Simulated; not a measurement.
Two G0W0 runs on GaSe (GaSe-type monolayer).

The cell holds 4 atoms: 2 Ga and 2 Se. Its edges and angles: a = 3.817 Å, b = 3.817 Å, c = 32.800 Å, α = 90.0°, β = 90.0°, γ = 120.0°. Vacuum lies along c.

```xyz
4
Lattice="3.8168 0.0000 0.0000 -1.9084 3.3055 0.0000 0.0000 0.0000 32.8000" Properties=species:S:1:pos:R:3
Ga    0.0000    2.2037   17.6342
Ga    0.0000    2.2037   15.1658
Se    1.9084    1.1018   18.8049
Se    1.9084    1.1018   13.9951
```

The structure was relaxed with PBE. The runs that relaxed it are not among those shown. PAW set soft_2, made with PBE.

The first (start PBE, 6×6×1 mesh, 178 empty bands, screening to 33 eV; 1 × NVIDIA H100 80GB HBM3 (shared by 6 runs) with 3 threads of AMD EPYC 7R13 (Zen 3), shared host) gave, on its mesh: starting gap 1.81 eV, G0W0 gap 3.17 eV, mean of 1 + 4πα/V (set by the cell height) 2.32, 21 s.

The second gave: starting gap 1.81 eV, G0W0 gap 3.18 eV, mean of 1 + 4πα/V (set by the cell height) 2.27, 3.2 min.

What was changed in the input? Choose among start, files, mesh, bands and cutoff, frequency model or another key.

Changed: empty bands from 178 to 1991 and screening cutoff (eV) from 33.0 to 165.0. The starting gap stayed, which rules out the functional and points to the GW step. Other changes could give like numbers; this is the one that was made.

Limits: not at the basis limit; coarse mesh for a sheet; no spin-orbit coupling.

[Paths, hosts, dates, memory and timing lines, banners, echoed tables and standing remarks are left out of the program output.]

[Logs are printed without paths, hosts, clocks, repeated set-up lines and the standing remarks that a program may print on its own settings, such as how far it seeks lower states.]

[Runs of the session that timed out or met a known fault of the program may be left out.]

[Cells called generated may have been cut or substituted from an entry of the Crystallography Open Database or the Materials Project.]

[Hosts, paths, dates, database ids (printed as entryN), source tags and the programs' standing remarks are cut or masked in the printed files.]
